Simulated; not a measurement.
## Simulated STM of Cu(100)-(2x1)-Gd surface alloy

Wanted: filled- and empty-state images of Cu(100)-(2x1)-Gd surface alloy.

Calculated with an electronic-structure code; plane-wave DFT, PBE, built-in PAW, in the first sound run; inputs show where later runs differ.

### 1. The starting structure

The cell holds 8 atoms: 7 Cu and 1 Gd. Cell: a = 5.105 Å, b = 2.553 Å, c = 23.739 Å, α = 90.0°, β = 90.0°, γ = 90.0°. Vacuum lies along c.

As a file:

```cif
data_structure
_symmetry_space_group_name_H-M 'P 1'
_symmetry_Int_Tables_number 1
_cell_length_a 5.1053
_cell_length_b 2.5527
_cell_length_c 23.7390
_cell_angle_alpha 90.000
_cell_angle_beta 90.000
_cell_angle_gamma 90.000
_cell_volume 309.37
loop_
_atom_site_label
_atom_site_type_symbol
_atom_site_fract_x
_atom_site_fract_y
_atom_site_fract_z
_atom_site_occupancy
Cu1 Cu 0.25000 0.50000 0.35806 1
Cu2 Cu 0.75000 0.50000 0.35806 1
Cu3 Cu 0.00000 0.00000 0.43410 1
Cu4 Cu 0.50000 0.00000 0.43410 1
Cu5 Cu 0.25000 0.50000 0.51013 1
Cu6 Cu 0.75000 0.50000 0.51013 1
Cu7 Cu 0.00000 0.00000 0.58617 1
Gd8 Gd 0.50000 0.00000 0.64194 1
```

### 2. Relaxing the slab

The structure is relaxed first, because levels and dipoles at a surface follow the positions of the outer atoms.

input.yaml reads:

```yaml
crystal:
  lattice:
    - [5.1053109602, 0.0, 0.0]
    - [0.0, 2.5526554801, 0.0]
    - [0.0, 0.0, 23.739]
  atoms:
    - { symbol: Cu, position: [0.25, 0.5, 0.3580605754] }
    - { symbol: Cu, position: [0.75, 0.5, 0.3580605754] }
    - { symbol: Cu, position: [0.0, 0.0, 0.4340957917] }
    - { symbol: Cu, position: [0.5, 0.0, 0.4340957917] }
    - { symbol: Cu, position: [0.25, 0.5, 0.510131008] }
    - { symbol: Cu, position: [0.75, 0.5, 0.510131008] }
    - { symbol: Cu, position: [0.0, 0.0, 0.5861662244] }
    - { symbol: Gd, position: [0.5, 0.0, 0.6419394246], spin: 7.0 }
magnetization:
  spin_polarized: true
kpoints:
  mp_grid: { grid: [6, 11, 1] }
hamiltonian:
  xc: pbe
scf:
  occupations: { method: fermi_dirac, width: 0.1 }
  convergence: { dr2_threshold: 1.0e-08 }
efield:
  axis: 3
  dipole_correction: true
  ramp_position: 0.97
  ramp_width: 0.06
relax:
  f_tol: 0.015
  max_steps: 90
  constraints: [{ sites: [0, 1, 2, 3] }]
output:
  write_potential: true
  write_density: true
  volumetric_format: npy
```

Run with:

```console
dft run input.yaml --threads 4 --pin off --max-ram 6144MiB --backend cpu --events-out ev --progress --plain --runs-dir out
```

Numbers of over 12 decimals in the logs are rounded to 6 here.

The program printed:

```text
Engine: dft, aarch64-unknown-linux-gnu
Pseudopotentials: kind: paw
Pseudopotential: Cu, paw, valence charge 19, recommended cutoff 420 eV (normal), Cu.paw
Pseudopotential: Gd, paw, valence charge 18, recommended cutoff 420 eV (normal), Gd.paw
Functional definition: PBE
  parameter kappa = 0.804
  parameter beta = 0.066725
  exchange = pbe_x(kappa = kappa, mu = beta*pi^2/3)
  correlation = pbe_c(beta = beta)
Crystal: 8 atoms, lattice volume = 309.369 Å³
Basis set: ecut = 420 eV, 6067 PW (Γ), exchange–correlation on 72×36×320 points (8 copies of the dense FFT grid, shifted against one another)
Bands: 95, of which v1, the nominal top of the filled ones, is band 76 counted from 1 (75 counted from 0)
Symmetry: 4 space group operations
k-points: 24 of 66
Non-local potential: Cu, projectors of the file, l = 0: 3, l = 1: 2, l = 2: 3, l = 3: 1
Non-local potential: Gd, projectors of the file, l = 0: 3, l = 1: 2, l = 2: 2, l = 3: 3
PAW form: soft (Blöchl's): semilocal exchange-correlation on the pseudo side does not see the compensation charge
PAW one-centre angular grid: Cu, 590 points (default); XC on 64 Gauss nodes
PAW one-centre angular grid: Gd, 590 points (default); XC on 64 Gauss nodes
Initial density: superposition of atomic densities (neutral atoms: chi_scale 0, normalization atom)
Starting moments: Σ|m| = 7 μB on 1 of 8 sites
Initial wavefunctions: pseudopotential atomic-orbital guess
Functional: x = pbe(κ = 0.804, μ = 0.219515), c = pbe(β = 0.066725)
SCF iter   1: F=—  HF=-55714.048901 eV  |F-HF|=—  |Δ(HF+E_count)|=         —  Δρ=8.52e-2 (↑8.47e-2 ↓8.52e-2)  dr2=1.38e2  dr2_m=2.35e-2  M=7.003 μB ∫|m|=7.052 μB  β_m=1.00  ethr=3.10e-3  p=0.000 e·Å  D=1.34e-6 V/Å  ΔV_dip=-0.00 eV  dr2_dipole=2.80e1  V_vac-E_F(+/−)=4.85/4.85 eV  ⟨swp⟩=7.5  Hψ=19106  notcnv=0  defer=74
Mixer restart at iter 1: flushing history
efield: sawtooth ramp at fractional position 0.9700 (set: `efield.ramp_position`, or a place that a band, a saddle search or an elastic batch's reference lends), width 0.0600; the density the first Hamiltonian is built on has a dipole p = 0.000 e·Å; the dipole correction subtracts the counter field D = 1.34e-6 V/Å, which shifts the + side's vacuum level by -0.00 eV against the − side's; the planar-averaged density in the ramp window peaks in size at 5.7e-6 e/Å³
preconditioner: auto → LDOS  [metal: Δε(μ)=0.011 eV  Ē_g=7.045 eV  σ=0.100 eV  W_gap=0.03  n_scr=48 (ndim 8)  ℏωp=20.4 eV  f_vac=0.581  D(μ)=10.84/eV (n_scr^D=72)]
spin=Collinear: LDOS preconditioning applied to the charge; magnetization (m = ρ↑ − ρ↓) channel mixes plain (no charge-response kernel on spin).
SCF iter   2: F=—  HF=-55706.862197 eV  |F-HF|=—  |Δ(HF+E_count)|=    7.19e0  Δρ=1.93e-2 (↑1.93e-2 ↓1.72e-2)  dr2=3.78e1  dr2_m=5.66e-2  M=7.063 μB ∫|m|=7.110 μB  β_m=0.31  ethr=3.10e-3  p=0.035 e·Å  D=2.05e-2 V/Å  ΔV_dip=-0.49 eV  dr2_dipole=1.11e1  V_vac-E_F(+/−)=4.28/4.77 eV  ⟨swp⟩=3.1  Hψ=10196  notcnv=0  defer=191
density mixer auto → msr1: a metal under ldos (density of states about μ 1.75 of a free-electron gas's, 48 screened modes)
SCF iter   3: F=—  HF=-55705.768661 eV  |F-HF|=—  |Δ(HF+E_count)|=    1.09e0  Δρ=2.57e-2 (↑2.57e-2 ↓2.35e-2)  dr2=2.10e1  dr2_m=9.28e-2  M=7.252 μB ∫|m|=7.297 μB  β_m=0.31  ethr=3.10e-3  p=0.051 e·Å  D=2.95e-2 V/Å  ΔV_dip=-0.70 eV  dr2_dipole=4.86e0  V_vac-E_F(+/−)=3.67/4.37 eV  ⟨swp⟩=2.1  Hψ=7738  notcnv=0  defer=218
SCF iter   4: F=—  HF=-55704.806795 eV  |F-HF|=—  |Δ(HF+E_count)|=   9.62e-1  Δρ=8.46e-3 (↑8.46e-3 ↓7.34e-3)  dr2=1.76e0  dr2_m=7.39e-2  M=7.591 μB ∫|m|=7.641 μB  β_m=0.41  ethr=3.10e-3  p=0.090 e·Å  D=5.25e-2 V/Å  ΔV_dip=-1.25 eV  dr2_dipole=2.66e-1  V_vac-E_F(+/−)=2.78/4.03 eV  ⟨swp⟩=2.5  Hψ=6392  notcnv=0  defer=224
SCF iter   5: F=—  HF=-55704.960378 eV  |F-HF|=—  |Δ(HF+E_count)|=   1.54e-1  Δρ=6.26e-3 (↑6.11e-3 ↓6.26e-3)  dr2=3.38e-1  dr2_m=1.49e-2  M=7.636 μB ∫|m|=7.687 μB  β_m=0.41  ethr=1.17e-3  p=0.104 e·Å  D=6.10e-2 V/Å  ΔV_dip=-1.45 eV  dr2_dipole=4.13e-4  V_vac-E_F(+/−)=2.91/4.36 eV  ⟨swp⟩=2.6  Hψ=7189  notcnv=0  defer=231
SCF iter   6: F=—  HF=-55705.051899 eV  |F-HF|=—  |Δ(HF+E_count)|=   9.15e-2  Δρ=2.08e-3 (↑1.78e-3 ↓2.08e-3)  dr2=3.63e-2  dr2_m=3.65e-3  M=7.609 μB ∫|m|=7.659 μB  β_m=0.45  ethr=2.24e-4  p=0.101 e·Å  D=5.91e-2 V/Å  ΔV_dip=-1.40 eV  dr2_dipole=8.26e-5  V_vac-E_F(+/−)=3.07/4.48 eV  ⟨swp⟩=2.1  Hψ=7784  notcnv=0  defer=238
SCF iter   7: F=—  HF=-55705.097120 eV  |F-HF|=—  |Δ(HF+E_count)|=   4.52e-2  Δρ=1.91e-3 (↑1.24e-3 ↓1.91e-3)  dr2=1.92e-2  dr2_m=3.25e-3  M=7.613 μB ∫|m|=7.663 μB  β_m=0.52  ethr=2.41e-5  p=0.106 e·Å  D=6.20e-2 V/Å  ΔV_dip=-1.47 eV  dr2_dipole=2.22e-3  V_vac-E_F(+/−)=3.07/4.54 eV  ⟨swp⟩=2.0  Hψ=7547  notcnv=0  defer=238
SCF iter   8: F=—  HF=-55705.131541 eV  |F-HF|=—  |Δ(HF+E_count)|=   3.44e-2  Δρ=1.50e-3 (↑1.34e-3 ↓1.50e-3)  dr2=1.28e-2  dr2_m=2.34e-3  M=7.599 μB ∫|m|=7.648 μB  β_m=0.54  ethr=1.27e-5  p=0.109 e·Å  D=6.35e-2 V/Å  ΔV_dip=-1.51 eV  dr2_dipole=1.42e-3  V_vac-E_F(+/−)=3.06/4.57 eV  ⟨swp⟩=2.0  Hψ=7517  notcnv=0  defer=238
SCF iter   9: F=—  HF=-55705.143994 eV  |F-HF|=—  |Δ(HF+E_count)|=   1.25e-2  Δρ=1.43e-3 (↑1.33e-3 ↓1.43e-3)  dr2=1.37e-2  dr2_m=1.08e-3  M=7.568 μB ∫|m|=7.618 μB  β_m=0.53  ethr=8.47e-6  p=0.115 e·Å  D=6.70e-2 V/Å  ΔV_dip=-1.59 eV  dr2_dipole=6.30e-5  V_vac-E_F(+/−)=3.04/4.63 eV  ⟨swp⟩=2.4  Hψ=9230  notcnv=0  defer=235
SCF iter  10: F=—  HF=-55705.143489 eV  |F-HF|=—  |Δ(HF+E_count)|=   5.05e-4  Δρ=3.19e-4 (↑2.64e-4 ↓3.19e-4)  dr2=1.04e-3  dr2_m=5.20e-5  M=7.565 μB ∫|m|=7.616 μB  β_m=0.52  ethr=8.47e-6  p=0.116 e·Å  D=6.78e-2 V/Å  ΔV_dip=-1.61 eV  dr2_dipole=4.23e-5  V_vac-E_F(+/−)=3.00/4.61 eV  ⟨swp⟩=2.0  Hψ=6976  notcnv=0  defer=233
SCF iter  11: F=—  HF=-55705.143608 eV  |F-HF|=—  |Δ(HF+E_count)|=   1.19e-4  Δρ=1.68e-4 (↑1.59e-4 ↓1.68e-4)  dr2=4.83e-4  dr2_m=7.54e-6  M=7.569 μB ∫|m|=7.619 μB  β_m=0.52  ethr=6.86e-7  p=0.116 e·Å  D=6.80e-2 V/Å  ΔV_dip=-1.61 eV  dr2_dipole=1.15e-4  V_vac-E_F(+/−)=2.99/4.60 eV  ⟨swp⟩=2.0  Hψ=7157  notcnv=0  defer=233
SCF iter  12: F=—  HF=-55705.143657 eV  |F-HF|=—  |Δ(HF+E_count)|=   4.82e-5  Δρ=9.36e-5 (↑8.87e-5 ↓9.36e-5)  dr2=3.51e-4  dr2_m=4.55e-6  M=7.569 μB ∫|m|=7.620 μB  β_m=0.59  ethr=3.20e-7  p=0.116 e·Å  D=6.81e-2 V/Å  ΔV_dip=-1.62 eV  dr2_dipole=1.29e-4  V_vac-E_F(+/−)=2.99/4.60 eV  ⟨swp⟩=1.5  Hψ=4761  notcnv=0  defer=233
[...]
SCF iter   2: F=—  HF=-55705.423240 eV  |F-HF|=—  |Δ(HF+E_count)|=   2.04e-3  Δρ=2.93e-4 (↑2.17e-4 ↓2.93e-4)  dr2=2.92e-4  dr2_m=4.29e-5  M=7.467 μB ∫|m|=7.531 μB  β_m=0.32  ethr=5.03e-7  p=0.132 e·Å  D=7.73e-2 V/Å  ΔV_dip=-1.83 eV  dr2_dipole=8.71e-7  V_vac-E_F(+/−)=2.81/4.64 eV  ⟨swp⟩=2.0  Hψ=7644  notcnv=0  defer=267
density mixer auto → msr1: a metal under ldos (density of states about μ 1.26 of a free-electron gas's, 48 screened modes)
SCF iter   3: F=—  HF=-55705.423172 eV  |F-HF|=—  |Δ(HF+E_count)|=   6.81e-5  Δρ=1.44e-4 (↑1.44e-4 ↓1.30e-4)  dr2=1.02e-4  dr2_m=2.87e-6  M=7.466 μB ∫|m|=7.531 μB  β_m=0.55  ethr=1.93e-7  p=0.132 e·Å  D=7.73e-2 V/Å  ΔV_dip=-1.83 eV  dr2_dipole=3.76e-6  V_vac-E_F(+/−)=2.81/4.64 eV  ⟨swp⟩=2.0  Hψ=5882  notcnv=0  defer=267
SCF iter   4: F=—  HF=-55705.423140 eV  |F-HF|=—  |Δ(HF+E_count)|=   3.19e-5  Δρ=3.56e-5 (↑3.44e-5 ↓3.56e-5)  dr2=1.43e-5  dr2_m=2.64e-7  M=7.466 μB ∫|m|=7.531 μB  β_m=0.63  ethr=6.77e-8  p=0.132 e·Å  D=7.72e-2 V/Å  ΔV_dip=-1.83 eV  dr2_dipole=5.17e-8  V_vac-E_F(+/−)=2.81/4.64 eV  ⟨swp⟩=2.0  Hψ=8129  notcnv=0  defer=267
SCF iter   5: F=—  HF=-55705.423140 eV  |F-HF|=—  |Δ(HF+E_count)|=   2.07e-7  Δρ=1.68e-5 (↑1.62e-5 ↓1.68e-5)  dr2=3.16e-6  dr2_m=3.78e-8  M=7.466 μB ∫|m|=7.530 μB  β_m=0.66  ethr=9.44e-9  p=0.132 e·Å  D=7.71e-2 V/Å  ΔV_dip=-1.83 eV  dr2_dipole=2.63e-7  V_vac-E_F(+/−)=2.81/4.64 eV  ⟨swp⟩=2.0  Hψ=7945  notcnv=0  defer=267
SCF iter   6: F=—  HF=-55705.423141 eV  |F-HF|=—  |Δ(HF+E_count)|=   1.32e-6  Δρ=2.36e-5 (↑2.35e-5 ↓2.36e-5)  dr2=4.55e-6  dr2_m=7.76e-9  M=7.466 μB ∫|m|=7.530 μB  β_m=0.51  ethr=2.09e-9  p=0.132 e·Å  D=7.71e-2 V/Å  ΔV_dip=-1.83 eV  dr2_dipole=3.31e-7  V_vac-E_F(+/−)=2.81/4.64 eV  ⟨swp⟩=2.0  Hψ=8251  notcnv=0  defer=267
SCF iter   7: F=—  HF=-55705.423141 eV  |F-HF|=—  |Δ(HF+E_count)|=   6.23e-7  Δρ=3.85e-6 (↑3.85e-6 ↓3.63e-6)  dr2=4.82e-7  dr2_m=3.33e-9  M=7.466 μB ∫|m|=7.530 μB  β_m=0.58  ethr=2.09e-9  p=0.132 e·Å  D=7.71e-2 V/Å  ΔV_dip=-1.83 eV  dr2_dipole=1.99e-7  V_vac-E_F(+/−)=2.81/4.64 eV  ⟨swp⟩=2.0  Hψ=6589  notcnv=0  defer=267
SCF iter   8: F=—  HF=-55705.423141 eV  |F-HF|=—  |Δ(HF+E_count)|=   1.60e-7  Δρ=2.94e-6 (↑2.94e-6 ↓2.67e-6)  dr2=2.21e-7  dr2_m=7.45e-10  M=7.466 μB ∫|m|=7.530 μB  β_m=0.51  ethr=3.19e-10  p=0.132 e·Å  D=7.71e-2 V/Å  ΔV_dip=-1.83 eV  dr2_dipole=6.91e-8  V_vac-E_F(+/−)=2.81/4.64 eV  ⟨swp⟩=2.1  Hψ=6986  notcnv=0  defer=267
SCF iter   9: F=—  HF=-55705.423141 eV  |F-HF|=—  |Δ(HF+E_count)|=   3.25e-8  Δρ=2.19e-6 (↑2.19e-6 ↓1.63e-6)  dr2=7.78e-8  dr2_m=1.95e-9  M=7.466 μB ∫|m|=7.530 μB  β_m=0.47  ethr=1.47e-10  p=0.132 e·Å  D=7.71e-2 V/Å  ΔV_dip=-1.83 eV  dr2_dipole=1.99e-8  V_vac-E_F(+/−)=2.81/4.64 eV  ⟨swp⟩=2.0  Hψ=6197  notcnv=0  defer=267
SCF iter  10: F=—  HF=-55705.423141 eV  |F-HF|=—  |Δ(HF+E_count)|=   5.55e-9  Δρ=1.32e-6 (↑1.32e-6 ↓9.80e-7)  dr2=1.46e-8  dr2_m=1.75e-9  M=7.466 μB ∫|m|=7.530 μB  β_m=0.58  ethr=5.15e-11  p=0.132 e·Å  D=7.71e-2 V/Å  ΔV_dip=-1.83 eV  dr2_dipole=2.04e-9  V_vac-E_F(+/−)=2.81/4.64 eV  ⟨swp⟩=2.2  Hψ=6347  notcnv=0  defer=267
SCF iter  11: F=-55705.423141 eV  HF=-55705.423141 eV  |F-HF|=3.22e-9  |Δ(HF+E_count)|=   1.06e-8  Δρ=1.14e-6 (↑7.87e-7 ↓1.14e-6)  dr2=7.35e-9  dr2_m=9.62e-10  M=7.466 μB ∫|m|=7.530 μB  ethr=6.62e-12  p=0.132 e·Å  D=7.71e-2 V/Å  ΔV_dip=-1.83 eV  dr2_dipole=7.21e-10  V_vac-E_F(+/−)=2.81/4.64 eV  ⟨swp⟩=9.0  Hψ=29678  notcnv=0
SCF 6 converged in 11 iterations: F = -55705.423141 eV  dr2 = 7.35e-9
relax step   6: F+E_penalty+E_count = -55705.42314094 eV  Δ(F+E_penalty+E_count) = -4.173e-4 eV  max|allowed force component| = 3.208e-3 eV/Å  Δτ_max = 0.0119 Å  (11 SCF iters, accepted)
NSCF: frozen V_eff on 24 k-points
the band table was solved once a step of the walk had ended and its energy, with any forces and stress, was formed, with the checks that follow a solve (23724 applications of the Hamiltonian). They found nothing against the state; the energy, forces and stress were not computed again (output.eigenvalues in the input reference)
WARN: The output density's exchange-correlation potential varies sharply where the density is thin. Do not read a vacuum level from v_tot or v_xc, or from such a field of the output density. On a cell that repeats whose density bears no net charge and no dipole along the vacuum's axis use v_es (v_loc + v_h of the components); under efield.dipole_correction with no amplitude use v_es + v_field, which holds any externa [...]
SCF converged after 11 iterations
Magnetization: 7.4660 μB (79.2330 up, 71.7670 down)
Absolute magnetization: 7.5351 μB (∫|ρ↑−ρ↓|, with the PAW one-centre terms)
Spin contamination: 0.1398 ħ² per cell (⟨S²⟩ above its minimum at these occupations)
Per-site moments (μB) at R_I (Å): [(0.00126524, 1.052970), (0.00126524, 1.052970), (0.00163295, 1.052970), (0.000334893, 1.052970), (0.00532643, 1.031121), (0.00532643, 1.031121), (0.024436, 1.047333), (6.997051, 1.052970)]
Free energy (F): -55705.423141 eV
Harris-Foulkes:  -55705.423141 eV  (|F-HF|=3.22e-9)
Internal energy: -55705.272151 eV  (E = F + TS)
E sigma→0 (E₀):  -55705.347646 eV
Entropy (-TS):   -0.150990 eV (-18.874 meV/atom)
Fermi energy:    3.452120 eV
Dipole field:    D = 0.077100 V/Å  (p = 0.131816 e·Å, saw-weighted, corrected)
Work function:   Φ+ = 2.8106 eV   Φ− = 4.6409 eV
Levels:          The Fermi level and band energies are counted from a zero that moves with the ramp; work functions are not
--- Per-component energies (eV) ---
  E_band       = -4461.111191
  E_kinetic    = 2508.564922
  E_local      = -323545.626477  (includes V_loc(G=0)·N_el)
  E_nonlocal   = 3025.647821
  E_hartree    = 158941.180432
  E_xc         = -858.527433
  E_vxc        = -1059.716516  (∫ρ·V_xc dr)
  E_paw        = -18096.426639  (= ΣΔE_a)
  E_vpaw       = -3279.076622  (= ΣTr[D̂ρ^β])
  E_aug_tail   = 0.001956  (compensation charges beyond the density's cutoff)
  E_efield     = 0.005082  (sawtooth field / dipole correction)
  E_vefield    = 6.738809  (∫n·V_field dr)
  E_ewald      = 122319.908186
  E_smearing   = -0.150990  (= −TS)
  E_closure    = 0.000000  (closes the sum)
  Σ components = -55705.423141   (vs F -55705.423141, Δ=0.00e0)
--- Forces (eV/Å), atoms counted from 1 ---
  atom   1  Cu    -0.00396553     0.00000000     0.10195279
  atom   2  Cu     0.00396553     0.00000000     0.10195279
  atom   3  Cu     0.00000000     0.00000000    -0.09364713
  atom   4  Cu     0.00000000     0.00000000    -0.11264002
  atom   5  Cu    -0.00158330     0.00000000     0.00042861
  atom   6  Cu     0.00158330     0.00000000     0.00042861
  atom   7  Cu     0.00000000     0.00000000     0.00320755
  atom   8  Gd     0.00000000     0.00000000    -0.00168359
  max |Σ_I F_I| component: 3.91e-7 eV/Å
--- Band table (eV; the first three rows and the last of 48) ---
  k-point 0 ↑: bands = [... 72 lower, 1.8021, 1.8228, 1.9380, 1.9593, 1.9682, 2.0452, 2.2528, 2.5683, ... 15 higher]
  k-point 1 ↑: bands = [... 72 lower, 1.7666, 1.7924, 1.8438, 1.9563, 2.0230, 2.4940, 2.7580, 3.0802, ... 15 higher]
  k-point 2 ↑: bands = [... 72 lower, 1.7275, 1.8388, 1.8939, 1.9129, 2.0094, 3.1012, 3.4542, 3.6416, ... 15 higher]
  k-point 23 ↓: bands = [... 72 lower, 4.0238, 4.0696, 4.2912, 4.3146, 4.5268, 4.6083, 4.8543, 4.8927, ... 15 higher]
--- Relaxed structure (6 steps of the walk, 6 accepted, 0 SCFs on fresh bases) ---
  F+E_penalty+E_count = -55705.42314094 eV   max|allowed force component| = 3.208e-3 eV/Å
  atoms:
    - { symbol: Cu, position: [0.25, 0.5, 0.3580605754] }
    - { symbol: Cu, position: [0.750000, 0.5, 0.3580605754] }
    - { symbol: Cu, position: [0.0, 0.0, 0.4340957917] }
    - { symbol: Cu, position: [0.5, 0.0, 0.4340957917] }
    - { symbol: Cu, position: [0.255188, 0.5, 0.511822] }
    - { symbol: Cu, position: [0.744812, 0.5, 0.511822] }
    - { symbol: Cu, position: [0.0, 0.0, 0.586231] }
    - { symbol: Gd, position: [0.5, 0.0, 0.618563] }
```

Run time: 6.9 min. Hardware: 4 threads of Arm Neoverse V1, shared host; peak memory 1.5 GiB; 27 min of CPU time.

Step by step:

```tsv
step	energy less that of the first step (eV)	largest force component (eV/Å)
1	0.0000	0.7280
2	-0.1534	0.5640
3	-0.2576	0.2712
4	-0.2755	0.1068
5	-0.2789	0.0413
6	-0.2793	0.0032
```

Forces are held to the 4 operations that the run works with; a distortion that breaks them can't arise in this run.

The atoms that moved most (Å):

```tsv
atom	dx	dy	dz	length
Gd8	0.000	0.000	-0.555	0.555
Cu6	-0.026	0.000	0.040	0.048
Cu5	0.026	0.000	0.040	0.048
```

Numbers from this step:

- energy at zero smearing: -55705.3476 eV
- total moment: 7.466 μB
- site moments: 0.001265, 0.001265, 0.001633, 3.35e-4, 0.005326, 0.005326, 0.02444, 6.997 μB
- work function, upper face: 2.811 eV
- work function, lower face: 4.641 eV
- dipole along the normal: 0.1318 e·Å
- step between the vacuum levels: -1.830 eV

Site moment by atom:

```tsv
atom	site moment (μB)
Cu1	0.00
Cu2	0.00
Cu3	0.00
Cu4	0.00
Cu5	0.01
Cu6	0.01
Cu7	0.02
Gd8	7.00
```

The relaxation took 6 steps and lowered the energy by 0.28 eV; the largest force on the free atoms ends at 0.0032 eV/Å.

The work function of the upper face is 2.81 eV.

(Continued in part 2 of 3.)

[Logs are printed without paths, hosts, clocks, repeated set-up lines and the standing remarks that a program may print on its own settings, such as how far it seeks lower states.]

[Hosts, paths, dates, database ids (printed as entryN), source tags and the programs' standing remarks are cut or masked in the printed files.]
